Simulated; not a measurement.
# V_Si (−2) in a 96-atom cell of SiO2 (P4_2/mnm)

Aim: the structure, spin and electronic states of V_Si in SiO2 (P4_2/mnm) with charge −2. The model is a cell of 96 host atoms with 1 Si taken out.

Calculated with an electronic-structure code; plane-wave PAW DFT, r2SCAN; relaxation and single points of a defect supercell at fixed charge in a uniform background.

### Step 1. The starting structure

The cell holds 95 atoms: 31 Si and 64 O. Its edges and angles: a = 9.926 Å, b = 9.926 Å, c = 11.836 Å, α = 53.4°, β = 53.4°, γ = 73.2°. It derives from SiO2 (space group P4_2/mnm). Nearest the centre at fractional (0.500, 0.500, 0.500): O24 at 1.76 Å, O22 at 1.76 Å, O83 at 1.76 Å, O81 at 1.76 Å, O88 at 1.81 Å, O79 at 1.81 Å, Si74 at 2.67 Å, Si14 at 2.67 Å. The cell carries charge −2.

The host's dielectric constants go in as inputs: (3.41, 3.41, 3.58) for the electrons alone, (11.60, 11.60, 9.01) with the ions, computed on the host (DFPT, PBEsol, on the r2SCAN cell), and a cell off the functional's own equilibrium shifts the ionic part.

The cell's shortest repeat is 9.9 Å.

Spin is on, and the cell's moment is fixed at 2 μB.

### Step 2. Relaxation, r2SCAN

Each atom starts 0.05 Å or so off its site in a random direction: a symmetric start keeps its symmetry, and would miss off-centre moves and Jahn–Teller distortions. Forces are taken at one point at (¼, ¼, ¼). The cell holds 2 electrons more than the neutral one, with a uniform background that keeps it neutral on the whole. The moment is locked at 2 μB to get this spin state; other moments, where tried, are runs of their own.

Input file qm2_M2.relax/input.yaml:

```yaml
crystal:
  lattice:
    - [0.0, 8.36959071, 5.3368095]
    - [8.36959071, 0.0, 5.3368095]
    - [8.36959071, 8.36959071, 0.0]
  atoms:
    - { symbol: Si, position: [0.0, 0.0, 0.0] }
    - { symbol: Si, position: [0.25, 0.25, 0.25] }
[... 1 atom line left out ...]
    - { symbol: Si, position: [0.375, 0.375, 0.375] }
[... 9 atom lines left out ...]
    - { symbol: Si, position: [0.25, 0.25, 0.75] }
[... 1 atom line left out ...]
    - { symbol: Si, position: [0.375, 0.375, 0.875] }
[... 1 atom line left out ...]
    - { symbol: O, position: [0.25, 0.25, 0.90305167] }
[... 1 atom line left out ...]
    - { symbol: O, position: [0.25, 0.25, 0.59694833] }
    - { symbol: O, position: [0.02805167, 0.22194833, 0.875] }
    - { symbol: O, position: [0.27805167, 0.47194833, 0.625] }
    - { symbol: O, position: [0.22194833, 0.02805167, 0.875] }
    - { symbol: O, position: [0.47194833, 0.27805167, 0.625] }
[... 3 atom lines left out ...]
    - { symbol: Si, position: [0.375, 0.875, 0.375] }
    - { symbol: O, position: [0.0, 0.5, 0.15305167] }
    - { symbol: O, position: [0.25, 0.75, 0.40305167] }
    - { symbol: O, position: [0.0, 0.5, 0.34694833] }
[... 3 atom lines left out ...]
    - { symbol: O, position: [0.22194833, 0.52805167, 0.375] }
    - { symbol: O, position: [0.47194833, 0.77805167, 0.125] }
[... 2 atom lines left out ...]
    - { symbol: Si, position: [0.125, 0.625, 0.625] }
[... 1 atom line left out ...]
    - { symbol: O, position: [0.0, 0.5, 0.65305167] }
[... 1 atom line left out ...]
    - { symbol: O, position: [0.0, 0.5, 0.84694833] }
    - { symbol: O, position: [0.25, 0.75, 0.59694833] }
[... 2 atom lines left out ...]
    - { symbol: O, position: [0.22194833, 0.52805167, 0.875] }
    - { symbol: O, position: [0.47194833, 0.77805167, 0.625] }
[... 3 atom lines left out ...]
    - { symbol: Si, position: [0.875, 0.375, 0.375] }
    - { symbol: O, position: [0.5, 0.0, 0.15305167] }
    - { symbol: O, position: [0.75, 0.25, 0.40305167] }
    - { symbol: O, position: [0.5, 0.0, 0.34694833] }
[... 1 atom line left out ...]
    - { symbol: O, position: [0.52805167, 0.22194833, 0.375] }
    - { symbol: O, position: [0.77805167, 0.47194833, 0.125] }
[... 4 atom lines left out ...]
    - { symbol: Si, position: [0.625, 0.125, 0.625] }
[... 1 atom line left out ...]
    - { symbol: O, position: [0.5, 0.0, 0.65305167] }
[... 1 atom line left out ...]
    - { symbol: O, position: [0.5, 0.0, 0.84694833] }
    - { symbol: O, position: [0.75, 0.25, 0.59694833] }
    - { symbol: O, position: [0.52805167, 0.22194833, 0.875] }
    - { symbol: O, position: [0.77805167, 0.47194833, 0.625] }
[... 3 atom lines left out ...]
    - { symbol: Si, position: [0.75, 0.75, 0.25] }
    - { symbol: Si, position: [0.625, 0.625, 0.125] }
[... 1 atom line left out ...]
    - { symbol: O, position: [0.5, 0.5, 0.15305167] }
    - { symbol: O, position: [0.75, 0.75, 0.40305167] }
    - { symbol: O, position: [0.5, 0.5, 0.34694833] }
    - { symbol: O, position: [0.75, 0.75, 0.09694833] }
    - { symbol: O, position: [0.52805167, 0.72194833, 0.375] }
    - { symbol: O, position: [0.77805167, 0.97194833, 0.125] }
    - { symbol: O, position: [0.72194833, 0.52805167, 0.375] }
[... 2 atom lines left out ...]
    - { symbol: Si, position: [0.625, 0.625, 0.625] }
[... 1 atom line left out ...]
    - { symbol: O, position: [0.5, 0.5, 0.65305167] }
[... 1 atom line left out ...]
    - { symbol: O, position: [0.5, 0.5, 0.84694833] }
[... 4 atom lines left out ...]
    - { symbol: O, position: [0.97194833, 0.77805167, 0.625] }
  host:
    repeats: [2, 2, 2]
    atoms:
      - { symbol: Si, position: [0.0, 0.0, 0.0] }
      - { symbol: Si, position: [0.5, 0.5, 0.5] }
      # ... 10 more atoms of the perfect host
total_charge: -2
basis:
  ecutwfc: 500
  xc_grid: 2
hamiltonian:
  xc: r2scan
  pseudopotentials: { kind: paw, paw: { folder: soft_1 } }
kpoints:
  mp_grid: { grid: [1, 1, 1], shift: [0.25, 0.25, 0.25] }
magnetization:
  spin_polarized: true
  initial_magnetization: 2
  spin_locking: { lock_magnetization: hard }
scf:
  occupations: { method: fixed }
  max_iter: 80
output:
  forces: true
  charged_corrections:
    epsilon: [3.41, 3.41, 3.58]
    static_epsilon: [11.6, 11.6, 9.01]
    defect_position: [0.5, 0.5, 0.5]
relax:
  f_tol: 0.02
  max_steps: 80
  random_displacement: { amplitude: 0.05, seed: 6320 }
checkpoint:
  write: "../qm2_M2.relax.run"
  compress: false
  write_wavefunctions: true
  write_every: 100000
```

The run is started by

```sh
$ dft run input.yaml --threads 4 --pin off --max-ram 15073MiB --backend cpu --events-out ev --progress --plain --runs-dir out
```

Numbers of over 12 decimals in the logs are rounded to 6 here.

The program printed:

```text
[... repeated set-up lines and file paths are left out, and long positions are rounded to six places ...]
Warning: This run holds its total moment fixed (magnetization.spin_locking.lock_magnetization: hard) and mixes its density by anderson or broyden (scf.mixing.algorithm, typed or taken by auto). [...]
Engine: dft, aarch64-unknown-linux-gnu
Pseudopotentials: kind: paw
Pseudopotential: Si, paw, valence charge 4, recommended cutoff 500 eV (meta_gga), soft_1/Si.paw
Pseudopotential: O, paw, valence charge 6, recommended cutoff 500 eV (meta_gga), soft_1/O.paw
Functional definition: r2SCAN
  parameter k0 = 0.174
  parameter k1 = 0.065
  parameter a1 = 4.9479
  exchange = r2scan_x(k0 = k0, k1 = k1, a1 = a1)
  correlation = r2scan_c
Crystal: 95 atoms, lattice volume = 747.688 Å³
Basis set: ecut = 500 eV, 18959 PW (Γ), exchange–correlation on 150×150×180 points (8 copies of the dense FFT grid, shifted against one another)
Bands: 351, of which v1, the nominal top of the filled ones, is band 255 counted from 1 (254 counted from 0)
Symmetry: 1 space group operations
k-points: 1
Non-local potential: Si, projectors of the file, l = 0: 2, l = 1: 2, l = 2: 1
Non-local potential: O, projectors of the file, l = 0: 2, l = 1: 2, l = 2: 1
PAW form: soft (Blöchl's): semilocal exchange-correlation on the pseudo side does not see the compensation charge
PAW frozen core: Si, regenerated for the run's functional (the file was generated under x = pbe(κ = 0.804, μ = 0.219515), c = pbe(β = 0.066725))
PAW frozen core: O, regenerated for the run's functional (the file was generated under x = pbe(κ = 0.804, μ = 0.219515), c = pbe(β = 0.066725))
PAW one-centre angular grid: Si, 302 points (default); XC on 160 Gauss nodes
PAW one-centre angular grid: O, 302 points (default); XC on 160 Gauss nodes
Initial density: superposition of atomic densities (chi_scale 0.1, normalization cell, long waves kept (reshape's long-wave potential 0.27 eV rms))
Starting moments: Σ|m| = 2 μB on 95 of 95 sites
Initial wavefunctions: pseudopotential atomic-orbital guess
Functional: x = r2scan, c = r2scan; τ floored in thin density (d = 2e-4 eV/Å³)
SCF iter   1: F=—  HF=-56282.759435 eV  |F-HF|=—  |Δ(HF+E_count)|=         —  Δρ=7.03e-2 (↑7.03e-2 ↓7.01e-2)  dr2=1.20e2  dr2_τ=4.27e0  dr2_m=8.05e-1  M=2.000 μB ∫|m|=2.045 μB  β_m=1.20  ethr=3.10e-3  ⟨swp⟩=5.0  Hψ=2284  notcnv=0  defer=180
preconditioner: auto → Resta (q_TF=auto, 2.560 Å⁻¹)  ε∞=3.2  [insulator: Δε(μ)=0.013 eV  Ē_g=20.676 eV  n_scr=200 (ndim 8)  ℏωp=30.7 eV  f_vac=0.000  ε∞_Penn≈3.2]
spin=Collinear: Resta preconditioning applied to the charge; magnetization (m = ρ↑ − ρ↓) channel mixes plain (no charge-response kernel on spin).
SCF iter   2: F=—  HF=-56269.435953 eV  |F-HF|=—  |Δ(HF+E_count)|=    1.33e1  Δρ=3.89e-2 (↑3.89e-2 ↓3.87e-2)  dr2=3.64e1  dr2_τ=3.93e-1  dr2_m=6.21e-2  M=2.000 μB ∫|m|=2.363 μB  β_m=1.20  ethr=3.10e-3  ⟨swp⟩=3.5  Hψ=1238  notcnv=0  defer=184  κ⁻¹=1.0e0(r=1)
SCF iter   3: F=—  HF=-56269.240240 eV  |F-HF|=—  |Δ(HF+E_count)|=   1.96e-1  Δρ=2.39e-2 (↑1.92e-2 ↓2.39e-2)  dr2=7.09e0  dr2_τ=1.42e-1  dr2_m=3.76e-1  M=2.000 μB ∫|m|=2.377 μB  β_m=1.20  ethr=3.10e-3  ⟨swp⟩=2.5  Hψ=1040  notcnv=0  defer=187  κ⁻¹=9.0e-2(r=2)
SCF iter   4: F=—  HF=-56269.700219 eV  |F-HF|=—  |Δ(HF+E_count)|=   4.60e-1  Δρ=1.72e-2 (↑1.47e-2 ↓1.72e-2)  dr2=3.49e0  dr2_τ=8.06e-2  dr2_m=1.76e-1  M=2.000 μB ∫|m|=2.283 μB  β_m=1.20  ethr=1.39e-3  ⟨swp⟩=2.0  Hψ=1115  notcnv=0  defer=188  κ⁻¹=5.5e-2(r=3)
SCF iter   5: F=—  HF=-56270.153503 eV  |F-HF|=—  |Δ(HF+E_count)|=   4.53e-1  Δρ=1.82e-2 (↑1.06e-2 ↓1.82e-2)  dr2=3.22e0  dr2_τ=8.93e-2  dr2_m=4.60e-1  M=2.000 μB ∫|m|=2.293 μB  β_m=1.20  ethr=6.83e-4  ⟨swp⟩=2.0  Hψ=918  notcnv=0  defer=188  κ⁻¹=2.8e-2(r=4)
SCF iter   6: F=—  HF=-56270.343772 eV  |F-HF|=—  |Δ(HF+E_count)|=   1.90e-1  Δρ=1.21e-2 (↑8.19e-3 ↓1.21e-2)  dr2=1.40e0  dr2_τ=3.54e-2  dr2_m=1.26e-1  M=2.000 μB ∫|m|=2.251 μB  β_m=1.20  ethr=6.32e-4  ⟨swp⟩=2.0  Hψ=1014  notcnv=0  defer=188  κ⁻¹=3.3e-3(r=5)
SCF iter   7: F=—  HF=-56270.522443 eV  |F-HF|=—  |Δ(HF+E_count)|=   1.79e-1  Δρ=1.18e-2 (↑3.11e-3 ↓1.18e-2)  dr2=1.50e0  dr2_τ=2.89e-2  dr2_m=2.21e-1  M=2.000 μB ∫|m|=2.268 μB  β_m=1.20  ethr=2.74e-4  ⟨swp⟩=2.5  Hψ=1020  notcnv=0  defer=188  κ⁻¹=2.2e-3(r=6)
SCF iter   8: F=—  HF=-56270.521320 eV  |F-HF|=—  |Δ(HF+E_count)|=   1.12e-3  Δρ=1.27e-2 (↑2.00e-3 ↓1.27e-2)  dr2=1.42e0  dr2_τ=3.27e-2  dr2_m=2.72e-1  M=2.000 μB ∫|m|=2.270 μB  β_m=1.20  ethr=2.74e-4  ⟨swp⟩=2.0  Hψ=733  notcnv=0  defer=188  κ⁻¹=1.7e-3(r=7)
SCF iter   9: F=—  HF=-56270.488987 eV  |F-HF|=—  |Δ(HF+E_count)|=   3.23e-2  Δρ=7.25e-3 (↑1.24e-3 ↓7.25e-3)  dr2=4.82e-1  dr2_τ=1.07e-2  dr2_m=8.72e-2  M=2.000 μB ∫|m|=2.249 μB  β_m=1.20  ethr=2.74e-4  ⟨swp⟩=2.0  Hψ=819  notcnv=0  defer=187  κ⁻¹=5.4e-4(r=8)
SCF iter  10: F=—  HF=-56270.480533 eV  |F-HF|=—  |Δ(HF+E_count)|=   8.45e-3  Δρ=2.12e-3 (↑7.52e-4 ↓2.12e-3)  dr2=3.99e-2  dr2_τ=9.40e-4  dr2_m=7.46e-3  M=2.000 μB ∫|m|=2.240 μB  β_m=1.20  ethr=9.44e-5  ⟨swp⟩=2.0  Hψ=829  notcnv=0  defer=188  κ⁻¹=6.1e-4(r=8)
SCF iter  11: F=—  HF=-56270.481494 eV  |F-HF|=—  |Δ(HF+E_count)|=   9.61e-4  Δρ=1.05e-3 (↑5.14e-4 ↓1.05e-3)  dr2=1.15e-2  dr2_τ=2.42e-4  dr2_m=1.41e-3  M=2.000 μB ∫|m|=2.240 μB  β_m=1.20  ethr=7.83e-6  ⟨swp⟩=2.0  Hψ=914  notcnv=0  defer=188  κ⁻¹=1.5e-4(r=8)
SCF iter  12: F=—  HF=-56270.481805 eV  |F-HF|=—  |Δ(HF+E_count)|=   3.12e-4  Δρ=3.89e-4 (↑2.68e-4 ↓3.89e-4)  dr2=1.61e-3  dr2_τ=4.44e-5  dr2_m=1.49e-4  M=2.000 μB ∫|m|=2.240 μB  β_m=1.20  ethr=2.26e-6  ⟨swp⟩=2.0  Hψ=913  notcnv=0  defer=186  κ⁻¹=9.8e-5(r=8)
SCF iter  13: F=—  HF=-56270.482706 eV  |F-HF|=—  |Δ(HF+E_count)|=   9.00e-4  Δρ=3.15e-4 (↑1.31e-4 ↓3.15e-4)  dr2=9.77e-4  dr2_τ=1.93e-5  dr2_m=1.37e-4  M=2.000 μB ∫|m|=2.240 μB  β_m=1.20  ethr=3.15e-7  ⟨swp⟩=2.0  Hψ=1005  notcnv=0  defer=185  κ⁻¹=6.4e-5(r=8)
SCF iter  14: F=—  HF=-56270.482784 eV  |F-HF|=—  |Δ(HF+E_count)|=   7.81e-5  Δρ=2.03e-4 (↑4.66e-5 ↓2.03e-4)  dr2=3.80e-4  dr2_τ=7.91e-6  dr2_m=6.41e-5  M=2.000 μB ∫|m|=2.240 μB  β_m=1.20  ethr=1.91e-7  ⟨swp⟩=2.0  Hψ=917  notcnv=0  defer=186  κ⁻¹=1.5e-5(r=8)
SCF iter  15: F=—  HF=-56270.482785 eV  |F-HF|=—  |Δ(HF+E_count)|=   1.77e-6  Δρ=7.83e-5 (↑3.33e-5 ↓7.83e-5)  dr2=5.63e-5  dr2_τ=1.07e-6  dr2_m=8.93e-6  M=2.000 μB ∫|m|=2.239 μB  β_m=1.20  ethr=7.44e-8  ⟨swp⟩=2.0  Hψ=729  notcnv=0  defer=186  κ⁻¹=8.9e-6(r=8)
SCF iter  16: F=—  HF=-56270.482794 eV  |F-HF|=—  |Δ(HF+E_count)|=   8.41e-6  Δρ=5.34e-5 (↑2.76e-5 ↓5.34e-5)  dr2=2.40e-5  dr2_τ=2.98e-7  dr2_m=2.23e-6  M=2.000 μB ∫|m|=2.239 μB  β_m=1.20  ethr=1.10e-8  ⟨swp⟩=2.0  Hψ=915  notcnv=0  defer=186  κ⁻¹=5.0e-6(r=8)
[...]
SCF iter   9: F=—  HF=-56275.636482 eV  |F-HF|=—  |Δ(HF+E_count)|=   3.61e-7  Δρ=1.08e-5 (↑8.06e-6 ↓1.08e-5)  dr2=1.32e-6  dr2_τ=3.42e-8  dr2_m=8.67e-8  M=2.000 μB ∫|m|=2.278 μB  β_m=1.20  ethr=5.92e-10  ⟨swp⟩=2.0  Hψ=916  notcnv=0  defer=179  κ⁻¹=1.1e-5(r=8)
SCF iter  10: F=—  HF=-56275.636482 eV  |F-HF|=—  |Δ(HF+E_count)|=   2.20e-7  Δρ=6.34e-6 (↑4.32e-6 ↓6.34e-6)  dr2=4.93e-7  dr2_τ=1.13e-8  dr2_m=2.84e-8  M=2.000 μB ∫|m|=2.278 μB  β_m=1.20  ethr=2.59e-10  ⟨swp⟩=2.0  Hψ=912  notcnv=0  defer=179  κ⁻¹=9.4e-6(r=8)
SCF iter  11: F=—  HF=-56275.636482 eV  |F-HF|=—  |Δ(HF+E_count)|=   8.86e-8  Δρ=3.65e-6 (↑1.88e-6 ↓3.65e-6)  dr2=1.34e-7  dr2_τ=4.29e-9  dr2_m=2.11e-8  M=2.000 μB ∫|m|=2.278 μB  β_m=1.20  ethr=9.66e-11  ⟨swp⟩=2.0  Hψ=915  notcnv=0  defer=179  κ⁻¹=5.8e-6(r=8)
SCF iter  12: F=—  HF=-56275.636482 eV  |F-HF|=—  |Δ(HF+E_count)|=   1.85e-8  Δρ=1.58e-6 (↑1.16e-6 ↓1.58e-6)  dr2=3.34e-8  dr2_τ=8.36e-10  dr2_m=2.42e-9  M=2.000 μB ∫|m|=2.278 μB  β_m=1.20  ethr=1.96e-11  ⟨swp⟩=4.0  Hψ=1645  notcnv=0  κ⁻¹=2.3e-5(r=8)
SCF iter  13: F=—  HF=-56275.636482 eV  |F-HF|=—  |Δ(HF+E_count)|=   8.40e-9  Δρ=1.18e-6 (↑6.73e-7 ↓1.18e-6)  dr2=1.28e-8  dr2_τ=4.13e-10  dr2_m=1.72e-9  M=2.000 μB ∫|m|=2.278 μB  β_m=1.20  ethr=6.56e-12  ⟨swp⟩=3.5  Hψ=1614  notcnv=0  κ⁻¹=1.1e-5(r=8)
SCF iter  14: F=-56275.636482 eV  HF=-56275.636482 eV  |F-HF|=6.18e-10  |Δ(HF+E_count)|=   2.71e-9  Δρ=7.05e-7 (↑4.56e-7 ↓7.05e-7)  dr2=4.60e-9  dr2_τ=1.21e-10  dr2_m=3.84e-10  M=2.000 μB ∫|m|=2.278 μB  ethr=2.50e-12  ⟨swp⟩=3.0  Hψ=1236  notcnv=0
SCF 10 converged in 14 iterations: F = -56275.636482 eV  dr2 = 4.60e-9
relax step  10: F+E_penalty+E_count = -56275.63648203 eV  Δ(F+E_penalty+E_count) = -2.375e-4 eV  max|allowed force component| = 1.169e-2 eV/Å  Δτ_max = 0.0021 Å  (14 SCF iters, accepted)
NSCF: frozen V_eff on 1 k-points
the band table was solved once a step of the walk had ended and its energy, with any forces and stress, was formed, with the checks that follow a solve (3623 applications of the Hamiltonian). They found nothing against the state; [...]
iter 1 solved again at ethr=1.00e-12 eV; its pass at ethr=3.10e-3 eV (dr2=4.50e-9 eV) is discarded
SCF iter   1: F=—  HF=-56275.636482 eV  |F-HF|=—  |Δ(HF+E_count)|=         —  Δρ=7.07e-7 (↑4.55e-7 ↓7.07e-7)  dr2=4.59e-9  dr2_τ=1.21e-10  dr2_m=3.88e-10  M=2.000 μB ∫|m|=2.278 μB  β_m=1.20  ethr=1.00e-12  ⟨swp⟩=2.0  Hψ=2451  notcnv=0
SCF iter   2: F=-56275.636482 eV  HF=-56275.636482 eV  |F-HF|=9.82e-10  |Δ(HF+E_count)|=  7.57e-10  Δρ=4.79e-7 (↑3.93e-7 ↓4.79e-7)  dr2=2.31e-9  dr2_τ=5.37e-11  dr2_m=5.00e-11  M=2.000 μB ∫|m|=2.278 μB  ethr=1.00e-12  ⟨swp⟩=2.0  Hψ=1147  notcnv=0
SCF 11 converged in 2 iterations: F = -56275.636482 eV  dr2 = 2.31e-9
NSCF: frozen V_eff on 1 k-points
the band table was solved once a step of the walk had ended and its energy, with any forces and stress, was formed, with the checks that follow a solve (2297 applications of the Hamiltonian). They found nothing against the state; [...]
SCF converged after 2 iterations
Stability not checked: this state was not tested for a lower state beside it, because the mixer in use, unlike msr1, does not test its closes by its own steps (another_mixer; see scf.mixing.algorithm and scf.lower_state_search)
Magnetization: 2.0000 μB (256.0000 up, 254.0000 down)
Absolute magnetization: 2.2775 μB (∫|ρ↑−ρ↓|, with the PAW one-centre terms)
Spin contamination: 0.0047 ħ² per cell (⟨S²⟩ above its minimum at these occupations)
Per-site moments (μB) at R_I (Å): [(-0.000232818, 0.722428), (-0.000226251, 0.725639), (-0.000373909, 0.718310), [... 92 left out ...]
Free energy (F): -56275.636482 eV
Harris-Foulkes:  -56275.636482 eV  (|F-HF|=9.82e-10)
Internal energy: -56275.636482 eV  (E = F + TS)
E sigma→0 (E₀):  -56275.636482 eV
Fermi energy:    9.710355 (↑ 9.687434, ↓ 9.710355) eV
--- Per-component energies (eV) ---
  E_band       = 527.319586
  E_kinetic    = 12675.227242
  E_local      = -19676.052588  (includes V_loc(G=0)·N_el)
  E_nonlocal   = 3919.188255
  E_hartree    = 7230.379347
  E_xc         = -6315.173669
  E_vxc        = -8328.129847  (∫ρ·V_xc dr)
  E_paw        = -26681.550626  (= ΣΔE_a)
  E_vpaw       = -3020.959735  (= ΣTr[D̂ρ^β])
  E_aug_tail   = 0.020029  (compensation charges beyond the density's cutoff)
  E_vtau       = 497.267524  (kinetic-family band-sum trace: ∫τ·v_τ [+ j·A + Jᵃ·Aᵃ] dr)
  E_ewald      = -27423.260813
  E_core_change = -4.413658  (= ΣΔE_core)
  E_smearing   = -0.000000  (= −TS)
  E_closure    = -0.000000  (closes the sum)
  E_deformation_potential = -37.737988  (in the stress; not in F)
  Σ components = -56275.636482   (vs F -56275.636482, Δ=0.00e0)
--- Forces (eV/Å), atoms counted from 1 ---
  atom   1  Si    -0.00166120    -0.00228682     0.00143748
  atom   2  Si    -0.00140824    -0.00360970     0.00312662
  [... 11 atoms left out ...]
  atom  14  Si     0.00049827    -0.00081242     0.00843370
  [... 7 atoms left out ...]
  atom  22  O      0.00665371    -0.00250553     0.00054290
  [... 1 atom left out ...]
  atom  24  O     -0.00196202     0.00684890     0.00157893
  [... 5 atoms left out ...]
  atom  30  O      0.00211491    -0.00106246     0.00482651
  [... 23 atoms left out ...]
  atom  54  O      0.00051182     0.00166713     0.00457814
  [... 19 atoms left out ...]
  atom  74  Si     0.00078559    -0.00155976     0.00202634
  [... 4 atoms left out ...]
  atom  79  O      0.00339054     0.00123282     0.00580044
  [... 1 atom left out ...]
  atom  81  O      0.00278934     0.00019604     0.00135407
  [... 1 atom left out ...]
  atom  83  O     -0.00008432     0.00101612     0.00050354
  [... 4 atoms left out ...]
  atom  88  O      0.00340282    -0.00092169    -0.00409066
  [... 7 atoms left out ...]
  max |Σ_I F_I| component: 4.08e-3 eV/Å
--- Charged-cell corrections in eV (Makov–Payne, q = -2.000 e, ε = [11.600, 11.600, 9.010]) ---
  F (periodic)     = -56275.636482  (uncorrected; the corrections below are reported, never added to it)
  E_corr1          = +0.859523  (monopole, q²α_M/2ε̄L, of the cell on which ε is isotropic)
  F Makov-Payne    = -56274.776959  (F + E_corr1; no measured alignment; for a localised charge, not one spread in a band: unchecked)
  no potential alignment in this run, which stands beside a crystal: run the host's input off dft write-host-input, and read the two finished runs by dft place-levels (neither reads a slab, a wire or a sheet, whose cell leaves a vacuum)
--- Band table (eV) ---
  k-point 0 ↑: bands = ["-13.7213", "-13.0466", "-12.9230", "-12.8128", [... 343 left out ...] "23.7078", "23.7742", "23.8101", "23.8669"]
  k-point 0 ↓: bands = ["-13.6989", "-13.0259", "-12.8954", "-12.7894", [... 343 left out ...] "23.7238", "23.7825", "23.8255", "23.8847"]
--- Relaxed structure (10 steps of the walk, 9 accepted, 0 SCFs on fresh bases) ---
  F+E_penalty+E_count = -56275.63648203 eV   max|allowed force component| = 1.169e-2 eV/Å
  atoms:
    - { symbol: Si, position: [-0.000454, 0.000113, 0.000265] }
    - { symbol: Si, position: [0.249215, 0.249808, 0.250551] }
    [... 11 atoms left out ...]
    - { symbol: Si, position: [0.259025, 0.259605, 0.740565] }
    [... 7 atoms left out ...]
    - { symbol: O, position: [0.259174, 0.467667, 0.637788] }
    [... 1 atom left out ...]
    - { symbol: O, position: [0.467076, 0.259765, 0.637776] }
    [... 5 atoms left out ...]
    - { symbol: O, position: [0.248983, 0.750823, 0.402911] }
    [... 23 atoms left out ...]
    - { symbol: O, position: [0.750238, 0.249577, 0.402903] }
    [... 19 atoms left out ...]
    - { symbol: Si, position: [0.739913, 0.740479, 0.260089] }
    [... 4 atoms left out ...]
    - { symbol: O, position: [0.498755, 0.499327, 0.341827] }
    [... 1 atom left out ...]
    - { symbol: O, position: [0.531943, 0.740457, 0.362833] }
    [... 1 atom left out ...]
    - { symbol: O, position: [0.739847, 0.532545, 0.362857] }
    [... 4 atoms left out ...]
    - { symbol: O, position: [0.500412, 0.500955, 0.658554] }
    [... 7 atoms left out ...]
```

It took 9.1 min on 4 threads of Arm Neoverse V2, shared host; peak memory 4.1 GiB; 36 min of CPU time.

(Continued in part 2 of 2.)

[Logs are printed without paths, hosts, clocks, repeated set-up lines and the standing remarks that a program may print on its own settings, such as how far it seeks lower states.]

[Hosts, paths, dates, database ids (printed as entryN), source tags and the programs' standing remarks are cut or masked in the printed files.]

[A defect's name tells the site on which it was built; relaxed atoms can leave that site.]

[For some hosts the program warned that the k-mesh of the response run may be too coarse for force constants and the static dielectric constant; such warnings are not shown here.]
